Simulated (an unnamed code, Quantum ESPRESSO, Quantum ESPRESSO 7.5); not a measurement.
## Evanescent states of CsPbCl3, cubic perovskite type, lattice constant set to 5.73 Å

How good a tunnel barrier is CsPbCl3, cubic perovskite type, lattice constant set to 5.73 Å?

Calculated with Quantum ESPRESSO 7.5; plane-wave DFT, PBE, GBRV ultrasoft pseudopotentials (cross-check by the unnamed code with PAW datasets).

## Step 1: Set-up

The structure is cubic, space group Pm-3m (No. 221). The conventional cell has a = 5.730 Å, b = 5.730 Å, c = 5.730 Å, α = 90.00°, β = 90.00°, γ = 90.00°. Cs has 12 Cl at 4.05 Å nearest. Nearest to Cl lie 2 Pb at 2.87 Å and 4 Cs at 4.05 Å. Pb has 6 Cl at 2.87 Å nearest. Farther neighbours and most contacts between anions are not listed.

## Step 2: SCF with pw.x

pwcond needs a cell whose third axis lies along the current and stands perpendicular to the other two.

scf.in reads:

```
&control
  prefix = 'scf'
  outdir = './out'
  pseudo_dir = './pseudo'
  calculation = 'scf'
  tprnfor = .true.
/
&system
  ibrav = 0
  nat = 5
  ntyp = 3
  ecutwfc = 40
  ecutrho = 200
  occupations = 'fixed'
  nbnd = 26
/
&electrons
  conv_thr = 1e-09
  mixing_beta = 0.6
  electron_maxstep = 120
/
ATOMIC_SPECIES
  Cs  132.9055  cs_pbe_v1.uspp.F.UPF
  Cl  35.4500  cl_pbe_v1.4.uspp.F.UPF
  Pb  207.2000  pb_pbe_v1.uspp.F.UPF
CELL_PARAMETERS angstrom
  5.73000000000000 0.00000000000000 0.00000000000000
  0.00000000000000 5.73000000000000 0.00000000000000
  0.00000000000000 0.00000000000000 5.73000000000000
ATOMIC_POSITIONS crystal
  Cs  0.000000000000 0.000000000000 0.000000000000
  Cl  0.500000000000 0.500000000000 0.000000000000
  Pb  0.500000000000 0.500000000000 0.500000000000
  Cl  0.500000000000 0.000000000000 0.500000000000
  Cl  0.000000000000 0.500000000000 0.500000000000
K_POINTS automatic
  6 6 6 0 0 0
```

On the command line:

```console
> OMP_NUM_THREADS=1 mpirun -n 2 pw.x -nk 2 -in scf.in > scf.out
```

Output:

```text
Program PWSCF v.7.5 starts
[citation notice left out]

     Parallel version (MPI & OpenMP), running on       2 processor cores
     Number of MPI processes:                 2
     Threads/MPI process:                     1

     MPI processes distributed on     1 nodes
[...]
Current dimensions of program PWSCF are:
     Max number of different atomic species (ntypx) = 10
     Max number of k-points (npk) =  40000
     Max angular momentum in pseudopotentials (lmaxx) =  4
     Message from routine setup:
     using ibrav=0 with symmetry is DISCOURAGED, use correct ibrav instead

     K-points division:     npool     =       2
     Subspace diagonalization in iterative solution of the eigenvalue problem:
     a serial algorithm will be used

     G-vector sticks info
     --------------------
     sticks:   dense  smooth     PW     G-vecs:    dense   smooth      PW
     Sum        1877    1481    437                60557    43507    6859

     Using Slab Decomposition

     bravais-lattice index     =            0
     lattice parameter (alat)  =      10.8281  a.u.
     unit-cell volume          =    1269.5812 (a.u.)^3
     number of atoms/cell      =            5
     number of atomic types    =            3
     number of electrons       =        44.00
     number of Kohn-Sham states=           26
     kinetic-energy cutoff     =      40.0000  Ry
     charge density cutoff     =     200.0000  Ry
     scf convergence threshold =      1.0E-09
     mixing beta               =       0.6000
     number of iterations used =            8  plain     mixing
     Exchange-correlation= SLA  PW   PBE  PBE
                           (   1   4   3   4   0   0   0)

     celldm(1)=  10.828131  celldm(2)=   0.000000  celldm(3)=   0.000000
     celldm(4)=   0.000000  celldm(5)=   0.000000  celldm(6)=   0.000000

     crystal axes: (cart. coord. in units of alat)
               a(1) = (   1.000000   0.000000   0.000000 )
               a(2) = (   0.000000   1.000000   0.000000 )
               a(3) = (   0.000000   0.000000   1.000000 )

     reciprocal axes: (cart. coord. in units 2 pi/alat)
               b(1) = (  1.000000  0.000000  0.000000 )
               b(2) = (  0.000000  1.000000  0.000000 )
               b(3) = (  0.000000  0.000000  1.000000 )

     PseudoPot. # 1 for Cs read from file:
     ./pseudo/cs_pbe_v1.uspp.F.UPF
     Pseudo is Ultrasoft + core correction, Zval =  9.0
     Generated by new atomic code, or converted to UPF format
     Using radial grid of  905 points,  6 beta functions with:
                l(1) =   0
                l(2) =   0
                l(3) =   1
                l(4) =   1
                l(5) =   2
                l(6) =   2
     Q(r) pseudized with  6 coefficients,  rinner =    1.500   1.500   1.500
                                                       1.500   1.500

     PseudoPot. # 2 for Cl read from file:
     ./pseudo/cl_pbe_v1.4.uspp.F.UPF
     Pseudo is Ultrasoft + core correction, Zval =  7.0
     Generated by new atomic code, or converted to UPF format
     Using radial grid of  909 points,  6 beta functions with:
                l(1) =   0
                l(2) =   0
                l(3) =   1
                l(4) =   1
                l(5) =   2
                l(6) =   2
     Q(r) pseudized with  8 coefficients,  rinner =    1.300   1.300   1.300
                                                       1.300   1.300

     PseudoPot. # 3 for Pb read from file:
     ./pseudo/pb_pbe_v1.uspp.F.UPF
     Pseudo is Ultrasoft + core correction, Zval = 14.0
     Generated by new atomic code, or converted to UPF format
     Using radial grid of  899 points,  6 beta functions with:
                l(1) =   0
                l(2) =   0
                l(3) =   1
                l(4) =   1
                l(5) =   2
                l(6) =   2
     Q(r) pseudized with  6 coefficients,  rinner =    1.000   1.000   1.000
                                                       1.000   1.000

     atomic species   valence    mass     pseudopotential
     Cs                9.00   132.90550     Cs( 1.00)
     Cl                7.00    35.45000     Cl( 1.00)
     Pb               14.00   207.20000     Pb( 1.00)

     48 Sym. Ops., with inversion, found

   Cartesian axes

     site n.     atom                  positions (alat units)
         1        Cs     tau(   1) = (   0.0000000   0.0000000   0.0000000  )
         2        Cl     tau(   2) = (   0.5000000   0.5000000   0.0000000  )
         3        Pb     tau(   3) = (   0.5000000   0.5000000   0.5000000  )
         4        Cl     tau(   4) = (   0.5000000   0.0000000   0.5000000  )
         5        Cl     tau(   5) = (   0.0000000   0.5000000   0.5000000  )

     number of k points=    20
                       cart. coord. in units 2pi/alat
        k(    1) = (   0.0000000   0.0000000   0.0000000), wk =   0.0092593
        k(    2) = (   0.0000000   0.0000000   0.1666667), wk =   0.0555556
        k(    3) = (   0.0000000   0.0000000   0.3333333), wk =   0.0555556
        k(    4) = (   0.0000000   0.0000000  -0.5000000), wk =   0.0277778
        k(    5) = (   0.0000000   0.1666667   0.1666667), wk =   0.1111111
        k(    6) = (   0.0000000   0.1666667   0.3333333), wk =   0.2222222
        k(    7) = (   0.0000000   0.1666667  -0.5000000), wk =   0.1111111
        k(    8) = (   0.0000000   0.3333333   0.3333333), wk =   0.1111111
        k(    9) = (   0.0000000   0.3333333  -0.5000000), wk =   0.1111111
        k(   10) = (   0.0000000  -0.5000000  -0.5000000), wk =   0.0277778
[...]
k(   20) = (  -0.5000000  -0.5000000  -0.5000000), wk =   0.0092593

     Dense  grid:    60557 G-vectors     FFT dimensions: (  50,  50,  50)

     Smooth grid:    43507 G-vectors     FFT dimensions: (  45,  45,  45)

     Estimated max dynamical RAM per process >     161.50 MB

     Estimated total dynamical RAM >     308.21 MB

     Check: negative core charge=   -0.000005

     Initial potential from superposition of free atoms

     starting charge      43.9582, renormalised to      44.0000

     negative rho (up, down):  6.117E-02 0.000E+00
     Starting wfcs are   34 randomized atomic wfcs

     total cpu time spent up to now is        3.5 secs

     per-process dynamical memory:    71.1 Mb

     Self-consistent Calculation

     iteration #  1     ecut=    40.00 Ry     beta= 0.60
     Davidson diagonalization with overlap
     ethr =  1.00E-02,  avg # of iterations =  2.5

     Threshold (ethr) on eigenvalues was too large:
     Diagonalizing with lowered threshold

     Davidson diagonalization with overlap
     ethr =  5.37E-04,  avg # of iterations =  2.0

     negative rho (up, down):  6.141E-02 0.000E+00

     total cpu time spent up to now is       13.3 secs

     total energy              =    -327.58616234 Ry
     estimated scf accuracy    <       0.22354715 Ry

     iteration #  2     ecut=    40.00 Ry     beta= 0.60
[...]
negative rho (up, down):  5.996E-02 0.000E+00

[...]
total energy              =    -327.65221571 Ry
     estimated scf accuracy    <       0.04004393 Ry

     iteration #  3     ecut=    40.00 Ry     beta= 0.60
[...]
negative rho (up, down):  5.891E-02 0.000E+00

[...]
total energy              =    -327.65989604 Ry
     estimated scf accuracy    <       0.00138983 Ry

     iteration #  4     ecut=    40.00 Ry     beta= 0.60
[...]
negative rho (up, down):  5.902E-02 0.000E+00

[...]
total energy              =    -327.66007295 Ry
     estimated scf accuracy    <       0.00005452 Ry

     iteration #  5     ecut=    40.00 Ry     beta= 0.60
[...]
negative rho (up, down):  5.913E-02 0.000E+00

[...]
total energy              =    -327.66012136 Ry
     estimated scf accuracy    <       0.00000516 Ry

     iteration #  6     ecut=    40.00 Ry     beta= 0.60
[...]
negative rho (up, down):  5.914E-02 0.000E+00

[...]
total energy              =    -327.66012417 Ry
     estimated scf accuracy    <       0.00000044 Ry

     iteration #  7     ecut=    40.00 Ry     beta= 0.60
[...]
negative rho (up, down):  5.914E-02 0.000E+00

[...]
total energy              =    -327.66012455 Ry
     estimated scf accuracy    <       0.00000001 Ry

     iteration #  8     ecut=    40.00 Ry     beta= 0.60
[...]
negative rho (up, down):  5.914E-02 0.000E+00

[...]
total energy              =    -327.66012457 Ry
     estimated scf accuracy    <          1.1E-09 Ry

     iteration #  9     ecut=    40.00 Ry     beta= 0.60
[...]
negative rho (up, down):  5.914E-02 0.000E+00

[...]
End of self-consistent calculation

          k = 0.0000 0.0000 0.0000 (  5449 PWs)   bands (ev):

   -17.8262 -13.3063 -13.3063 -13.1477 -13.1477 -13.1477 -11.3434 -10.6572
   -10.6572  -4.6115  -4.6115  -4.6115  -3.2525  -0.8277  -0.8277  -0.8277
     1.0783   1.0783   1.0783   1.1563   1.1563   1.1563   6.8780   7.9506
     7.9506   9.2690

          k = 0.0000 0.0000 0.1667 (  5418 PWs)   bands (ev):

   -17.8259 -13.3062 -13.2887 -13.1479 -13.1479 -13.1477 -11.3150 -10.7159
   -10.6568  -4.6100  -4.6079  -4.6079  -3.5161  -0.8098  -0.8098  -0.3382
     1.0539   1.0561   1.0561   1.1338   1.1338   1.1550   7.1074   8.1000
     8.1251   8.6173

          k = 0.0000 0.0000 0.3333 (  5454 PWs)   bands (ev):

   -17.8252 -13.3062 -13.2528 -13.1484 -13.1484 -13.1477 -11.2297 -10.8631
   -10.6560  -4.6070  -4.6007  -4.6007  -3.8880  -0.7726  -0.7726   0.3976
     1.0064   1.0079   1.0079   1.0919   1.0919   1.3761   7.0281   7.8886
     8.6626   8.6627

          k = 0.0000 0.0000-0.5000 (  5406 PWs)   bands (ev):

   -17.8248 -13.3061 -13.2345 -13.1487 -13.1487 -13.1477 -11.1358 -10.9884
   -10.6556  -4.6055  -4.5971  -4.5971  -4.0331  -0.7533  -0.7533   0.5654
     0.9821   0.9821   0.9832   1.0723   1.0723   1.7667   6.3533   8.1931
     8.6075   8.6075

          k = 0.0000 0.1667 0.1667 (  5417 PWs)   bands (ev):

   -17.8255 -13.2976 -13.2795 -13.1482 -13.1479 -13.1479 -11.2885 -10.7405
   -10.6875  -4.6148  -4.6045  -4.6026  -3.7490  -0.7895  -0.5063  -0.1698
     0.9380   1.0358   1.0908   1.1073   1.1477   1.1931   7.3019   8.1686
     8.2046   8.5006

          k = 0.0000 0.1667 0.3333 (  5406 PWs)   bands (ev):

   -17.8248 -13.2945 -13.2460 -13.1487 -13.1484 -13.1479 -11.2080 -10.8686
   -10.6984  -4.6146  -4.6017  -4.5978  -4.0945  -0.7470  -0.3698   0.4020
     0.8570   0.9906   1.0577   1.0755   1.1921   1.4396   6.9477   7.9117
     8.1895   8.5634

[...]
highest occupied, lowest unoccupied level (ev):     3.2075    5.4167

!    total energy              =    -327.66012457 Ry
     estimated scf accuracy    <          4.5E-11 Ry

     The total energy is the sum of the following terms:
     one-electron contribution =    -107.21463320 Ry
     hartree contribution      =      72.66884596 Ry
     xc contribution           =    -121.98926388 Ry
     ewald contribution        =    -171.12507345 Ry

     convergence has been achieved in   9 iterations

     negative rho (up, down):  5.914E-02 0.000E+00

     Forces acting on atoms (cartesian axes, Ry/au):

     atom    1 type  1   force =     0.00000000    0.00000000    0.00000000
     atom    2 type  2   force =     0.00000000    0.00000000    0.00000000
     atom    3 type  3   force =     0.00000000    0.00000000    0.00000000
     atom    4 type  2   force =     0.00000000    0.00000000    0.00000000
     atom    5 type  2   force =     0.00000000    0.00000000    0.00000000

     Total force =     0.000000     Total SCF correction =     0.000000

[...]
=------------------------------------------------------------------------------=
   JOB DONE.
=------------------------------------------------------------------------------=
```

Run time: 74 s. Hardware: 2 MPI ranks of Arm Neoverse N1, shared host; peak memory 0.39 GiB; 2.5 min of CPU time.

Read from the output:

| Quantity | Value |
| --- | --- |
| free energy | -4458.0431 eV |
| valence top, on the run's zero | 3.207 eV |
| conduction bottom, on the run's zero | 5.417 eV |
| gap by band count | 2.209 eV |

The run needed 9 iterations to bring the estimated error under 1e-09 Ry.

(Part 1 of 4 ends here.)

[Logs are printed without paths, hosts, clocks, repeated set-up lines and the standing remarks that a program may print on its own settings, such as how far it seeks lower states.]

[Hosts, paths, dates, database ids (printed as entryN), source tags and the programs' standing remarks are cut or masked in the printed files.]

[Maps of the electrostatic potential energy from the unnamed code leave out the sawtooth potential of an applied field or a dipole correction, so their vacuum need not be flat; planar profiles and work functions include it.]
